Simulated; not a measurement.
Records of electronic-structure calculations.

```xyz
4
Lattice="5.760 0.000 0.000 0.000 5.760 0.000 0.000 0.000 5.760" Properties=species:S:1:pos:R:3 pbc="T T T" subject="K3Al: relaxing a made-up structure" method="DFT, PBE, plane-wave PAW, files of the set soft_1, scalar-relativistic, no spin, cell and ions relaxed at zero pressure; PAW set soft_1" program="unnamed code" settings="cutoff 420 eV, 5×5×5 k-mesh, Fermi-Dirac occupations, smearing width 0.05 eV, PAW set soft 1" cost="1 run, 0.93 s in all on 4 threads of AMD EPYC 9B45 (Zen 5), shared host (the runs of this entry)" space_group_relaxed="Pm-3m" conventional_cell="a = 5.760, b = 5.760, c = 5.760 Å; α = 90.0°, β = 90.0°, γ = 90.0°" volume_per_atom="47.78 Å³ (guess 50.10)"
K     2.880    2.880    0.000
K     0.000    2.880    2.880
K     2.880    0.000    2.880
Al    0.000    0.000    0.000
```

```xyz
7
Lattice="1.847 1.066 7.132 -1.847 1.066 7.132 0.000 -2.132 7.132" Properties=species:S:1:pos:R:3 pbc="T T T" subject="Be5Ge2, from a guessed structure to a relaxed one" method="DFT, r2SCAN, plane-wave PAW, files of the set soft_1, scalar-relativistic, no spin, cell and ions relaxed at zero pressure; PAW set soft_1" program="unnamed code" settings="cutoff 500 eV, 8×8×8 k-mesh, Fermi-Dirac occupations, smearing width 0.05 eV, PAW set soft 1" cost="1 run, 16 s in all on 4 threads of AMD EPYC 9B45 (Zen 5), shared host (the runs of this entry)" space_group_relaxed="R-3m" conventional_cell="a = 3.693, b = 3.693, c = 21.396 Å; α = 90.0°, β = 90.0°, γ = 120.0°" volume_per_atom="12.04 Å³ (guess 11.63)"
Ge    0.000    0.000   16.187
Ge    0.000    0.000    5.209
Be    0.000    0.000    0.000
Be    0.000    0.000   18.361
Be    0.000    0.000    7.461
Be    0.000    0.000    3.035
Be    0.000    0.000   13.935
```

```xyz
8
Lattice="8.262 0.000 0.000 -4.131 7.155 0.000 0.000 0.000 6.518" Properties=species:S:1:pos:R:3 pbc="T T T" subject="K3Al, from a guessed structure to a relaxed one" method="DFT, PBE, plane-wave PAW, files of the set soft_1, scalar-relativistic, no spin, cell and ions relaxed at zero pressure; PAW set soft_1" program="unnamed code" settings="cutoff 420 eV, 4×4×4 k-mesh, Fermi-Dirac occupations, smearing width 0.05 eV, PAW set soft 1" cost="1 run, 4.6 s in all on 4 threads of AMD EPYC 9B45 (Zen 5), shared host (the runs of this entry)" space_group_relaxed="P6_3/mmc" conventional_cell="a = 8.262, b = 8.262, c = 6.518 Å; α = 90.0°, β = 90.0°, γ = 120.0°" volume_per_atom="48.16 Å³ (guess 50.63)"
K     0.000    2.570    1.629
K    -1.905    5.870    1.629
K     1.905    5.870    1.629
K     4.131    4.584    4.888
K     6.036    1.285    4.888
K     2.226    1.285    4.888
Al    0.000    4.770    4.888
Al    4.131    2.385    1.629
```

[Logs are printed without paths, hosts, clocks, repeated set-up lines and the standing remarks that a program may print on its own settings, such as how far it seeks lower states.]

[Hosts, paths, dates, database ids (printed as entryN), source tags and the programs' standing remarks are cut or masked in the printed files.]
